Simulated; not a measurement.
Computed results, one entry a study.

### CsPbCl3 (model cell, started as cubic perovskite with Pb in the octahedra): phonons and vibrational spectra

The structure is cubic, space group Pm-3m (No. 221). The conventional cell has a = 5.626 Å, b = 5.626 Å, c = 5.626 Å, α = 90.00°, β = 90.00°, γ = 90.00°. Nearest to Cs lie 12 Cl at 3.98 Å. Nearest to Pb lie 6 Cl at 2.81 Å. Nearest to Cl lie 2 Pb at 2.81 Å and 4 Cs at 3.98 Å. Farther neighbours and most contacts between anions are not listed.

```yaml
method: DFT PBEsol, scalar-relativistic, plane waves, PAW
program: unnamed code
settings_of_one_run: cutoff 420 eV, 4×4×4 k-mesh, 1×1×1 q-mesh, fixed occupations
cost: 4 runs, 2.5 min in all on 8 threads of AMD EPYC 7R43, shared host (the runs of this entry)
notes: The program’s warnings: field response mesh resolution and vibrations at or below zero. With the field response the log warns that the k mesh is coarse for the force constants too, so the frequencies may not be converged. The q mesh is too sparse to interpolate, so only the solved wavevectors are given. In this run the field response is not settled by the k meshes in reach, so its dielectric tensor, Born charges and longitudinal modes are rough. Spin-orbit coupling is left out, which can matter for the heavy elements here. The starting cell was built on a prototype and not taken from a measurement, so the phase need not exist. With the macroscopic field of the longitudinal modes the top of the zone-centre spectrum lies at 228 cm⁻¹, against 129 cm⁻¹ without it. These are harmonic frequencies at zero temperature: anharmonic shifts, linewidths and thermal expansion are left out.
space_group_after_relaxation_within_0p01_a: Pm-3m
volume_per_atom: 35.6 Å³
gap_on_the_k_mesh: 1.84 eV
highest_optical_mode_at_the_zone_centre_no_lo_to_term: 129 cm⁻¹
top_of_the_zone_centre_spectrum_with_the_field: 228 cm⁻¹
lowest_optical_zone_centre_mode: -26.4 cm⁻¹
mean_high_frequency_dielectric_constant: 4.03
largest_born_charge_third_of_the_trace: 3.95 e
lowest_mode_on_the_q_mesh_acoustic_modes_at_gamma_apart: -26.4 cm⁻¹
imaginary_modes_on_the_1x1x1_q_mesh: yes
```

Modes are clearly imaginary (beyond 10i cm⁻¹) at 1 of the 1 irreducible wavevectors, most at Γ (26.4i cm⁻¹), so this structure is not a minimum of the energy. Without the field, the optical modes at Γ span -26 to 129 cm⁻¹ (negative means imaginary).

[Logs are printed without paths, hosts, clocks, repeated set-up lines and the standing remarks that a program may print on its own settings, such as how far it seeks lower states.]

[Hosts, paths, dates, database ids (printed as entryN), source tags and the programs' standing remarks are cut or masked in the printed files.]
